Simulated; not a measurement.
# Zn5Cd3S8 (Cd on 38 % of the Zn sites, one arrangement): spectral function in the small cell's zone, part 3 of 3

Aim: the bands of Zn5Cd3S8 (Cd on 38 % of the Zn sites, one arrangement) unfolded onto the small cell's zone, to see what the second element does to them. Spin–orbit coupling is left out of the bands unless a step names it.

DFT, LDA, plane-wave PAW, scalar-relativistic; PAW set soft_1.

So far, gap on the k-mesh (eV): step 2 (relaxation) 1.30.

The structure was built from a prototype and need not be the compound's stable phase.

## Step 3: Effective bands (continued)

Shapes are the site's partial DOS without matrix elements, which overweights lines from ligand s bands. Emission peaks, by row:

| line | energy (eV) | height (%) |
| --- | --- | --- |
| Zn L-alpha | -6.145 | 100 |
| S K-beta | -7.495 | 12.07 |
| S K-beta | -6.245 | 17.97 |
| S K-beta | -4.395 | 45.24 |
| S K-beta | -1.545 | 100 |
| S L2,3 | -12.04 | 100 |

Table of broadened DOS, unweighted empty DOS by E, zero at the valence-band maximum; read off at these points:

| E (eV) | broadened DOS, unweighted empty DOS (states/eV/cell) |
| --- | --- |
| -0.97 | 0 |
| -0.67 | 0 |
| -0.37 | 0 |
| 0.03 | 0 |
| 0.33 | 6.4e-5 |
| 0.63 | 0.00204 |
| 0.93 | 0.0182 |
| 1.23 | 0.0462 |
| 1.63 | 0.0717 |
| 1.93 | 0.285 |
| 2.23 | 0.613 |
| 2.53 | 1.08 |
| 2.83 | 2.20 |
| 3.13 | 4.30 |
| 3.53 | 8.03 |
| 3.83 | 9.30 |
| 4.13 | 11.0 |
| 4.33 | 11.9 |
| 4.43 | 11.9 |
| 4.73 | 9.09 |
| 5.13 | 6.75 |
| 5.43 | 9.18 |
| 5.73 | 9.93 |

The spectra weight each projected shell by its atomic cross section (Dirac–Hartree–Slater) and angular factor, for unpolarised light with the analyser at 45° from the beam. Broadening, on top of any smearing of the DOS itself: a Gaussian of 0.6 eV and a Lorentzian of 0.2 eV plus 0.03 times the binding energy (full widths), Fermi edge at 300 K. Curves are cut 10 eV under the photon energy, above any shell that the free atom's threshold puts out of reach, or at the lower edge of the window: 10.9 eV at 21.2 eV, 14.6 eV at 60 eV, 14.6 eV at 100 eV, 14.6 eV at 1486.7 eV and 14.6 eV at 5414.7 eV. A star in tables and legends marks shells that hold the states left over by the projection (1.1 % of the filled ones), a stand-in for orbitals that the files don't project on. Dipole terms alone, which is rough above 3 keV; no background, satellites or final-state effects.

Share of each shell in the spectrum's area (%), by photon energy:

| shell | 21.2 eV | 60 eV | 100 eV | 1486.7 eV | 5414.7 eV |
| --- | --- | --- | --- | --- | --- |
| Cd 5s | 0.0 | 0.0 | 0.1 | 0.5 | 2.4 |
| Cd 4d | 34.7 | 51.0 | 4.4 | 47.9 | 51.4 |
| Zn 4s | 0.0 | 0.1 | 0.2 | 0.8 | 3.3 |
| Zn 3d | 23.5 | 40.9 | 82.5 | 35.8 | 16.1 |
| S 3s | 0.0 | 1.9 | 3.0 | 8.1 | 20.7 |
| S 3p | 41.6 | 6.0 | 9.9 | 6.8 | 5.8 |

Cross sections used, in Mb an electron:

| shell | 21.2 eV | 60 eV | 100 eV | 1486.7 eV | 5414.7 eV |
| --- | --- | --- | --- | --- | --- |
| Cd 5s | 0.0084 | 0.029 | 0.020 | 3.6e-4 | 3.2e-5 |
| Cd 4d | 0.96 | 2.1 | 0.086 | 0.0026 | 4.5e-5 |
| Zn 4s | 0.018 | 0.040 | 0.026 | 4.0e-4 | 2.8e-5 |
| Zn 3d | 0.39 | 0.93 | 0.78 | 0.0011 | 8.0e-6 |
| S 3s | - | 0.19 | 0.12 | 9.8e-4 | 4.3e-5 |
| S 3p | 1.1 | 0.18 | 0.13 | 2.5e-4 | 3.5e-6 |

States with weight above 0.08 nearest the zero at L of the zone, within the window kept, -6.3 to 6.3 eV (levels that the program groups as degenerate share a row):

| E (eV) | weight, total |
| --- | --- |
| -5.17 | 0.24 |
| -5.10 | 0.59 |
| -4.31 | 0.09 |
| -0.99 | 0.32 |
| -0.97 | 0.16 |
| -0.88 | 0.54 |
| -0.79 | 0.31 |
| -0.77 | 0.55 |
| 2.72 | 0.24 |
| 2.88 | 0.59 |

States with weight above 0.08 nearest the zero at Γ of the zone, within the window kept, -6.3 to 6.3 eV (levels that the program groups as degenerate share a row):

| E (eV) | weight, total |
| --- | --- |
| -6.26 | 0.11 |
| -6.20 | 0.12 |
| -6.06 | 0.97 |
| -6.01 | 0.15 |
| -0.07 | 0.89 |
| 0.00 | 1.75 |
| 1.30 | 0.95 |
| 6.12 | 1.59 |
| 6.14 | 0.88 |

States with weight above 0.08 nearest the zero at X of the zone, within the window kept, -6.3 to 6.3 eV (levels that the program groups as degenerate share a row):

| E (eV) | weight, total |
| --- | --- |
| -4.31 | 0.57 |
| -2.21 | 0.64 |
| -2.18 | 0.31 |
| -2.17 | 0.32 |
| -2.14 | 0.62 |
| 2.72 | 0.08 |
| 3.25 | 0.60 |
| 3.26 | 0.23 |
| 3.85 | 0.62 |
| 4.07 | 0.31 |

States with weight above 0.08 nearest the zero at U of the zone, within the window kept, -6.3 to 6.3 eV (levels that the program groups as degenerate share a row):

| E (eV) | weight, total |
| --- | --- |
| -4.56 | 0.81 |
| -3.72 | 0.09 |
| -3.00 | 0.93 |
| -1.89 | 0.24 |
| -1.79 | 0.65 |
| 3.43 | 0.15 |
| 3.59 | 0.10 |
| 3.97 | 0.63 |
| 4.13 | 0.09 |
| 5.41 | 0.69 |

The largest force component on a free atom is 0.005 eV/Å, so the atoms are at rest for these settings too.

## Step 4: Summary of results

* least gap of the main run, on its meshes and path: 1.30 eV
* valence top among the solved points: 0.00 eV, weight 0.88 at (0.00, 0.00, 0.00) of the small cell's zone
* conduction bottom among the solved points: 1.30 eV, weight 0.95 at (0.00, 0.00, 0.00) of the small cell's zone
* weight of the stored levels near the edges (6 eV each way at most) held by levels of under half a state: 35 %, in 16.7 levels a point
* strongest listed peak within 13 eV of the zero, at 1486.7 eV: 7.4 eV binding, mostly Cd 4d
* strongest listed peak within 13 eV of the zero, at 21.2 eV: 7.4 eV binding, mostly Cd 4d
* Cd 4d centre of the filled part: -7.30 eV (10.0 states an atom)

What this shows: In Zn5Cd3S8 (Cd on 38 % of the Zn sites, one arrangement), 40 % of the unfolded weight of the stored levels near the edges (6 eV each way at most) lies in levels of weight 0.8 or more, which follow one band of the small cell, and 35 % in levels under 0.5 (counting the strongest levels, 40 or so a point); close or degenerate levels can share a band's weight without a visible splitting, and the cell has a gap of 1.30 eV. At 21.2 eV the valence spectrum has its highest listed peaks within 10.5 eV at 1.5 eV (S 3p), 6.2 eV (Zn 3d) and 7.4 eV (Cd 4d). At 1486.7 eV the valence spectrum has its highest listed peaks within 13 eV at 6.2 eV (Zn 3d) and 7.4 eV (Cd 4d). The shell named is the one with most of the intensity, cross sections included, not always the one with most states there. In the main run, from 1486.7 eV towards hard X-rays the S 3s share grows by 13 points, as its cross section falls more slowly with photon energy than those of the shells it gains on. Semilocal functionals put filled localised shells such as Cd 4d too near the top of the filled states. The spectra rest on a 4×4×4 mesh, so closely spaced maxima can be ripples of the mesh. Spin–orbit coupling is left out, which matters for the heavy atoms here. Semilocal Kohn–Sham gaps are too small. Point labels of the unfolded spectra are those of the small cell's ideal zone; band tables of other cells use their own zones, and a strained cell shifts the points a little. One cell of 16 atoms and one direction of each star were sampled; over many such cells the split levels would merge into broadened bands.

Run times and hardware (LDA, Zn5Cd3S8, 16 atoms, k-mesh 4×4×4, cutoff 420 eV), all on 4 threads of Intel Xeon Platinum 8259CL at 2.50GHz (Skylake/Cascade Lake), shared host:

| run | wall time |
| --- | --- |
| relaxation of atoms | 35 s |
| SCF, states at listed k-points and DOS | 45 s |

[Hosts, paths, dates, database ids (printed as entryN), source tags and the programs' standing remarks are cut or masked in the printed files.]

[Maps of the electrostatic potential energy from the program leave out the sawtooth potential of an applied field or a dipole correction, so their vacuum need not be flat; work functions include it.]
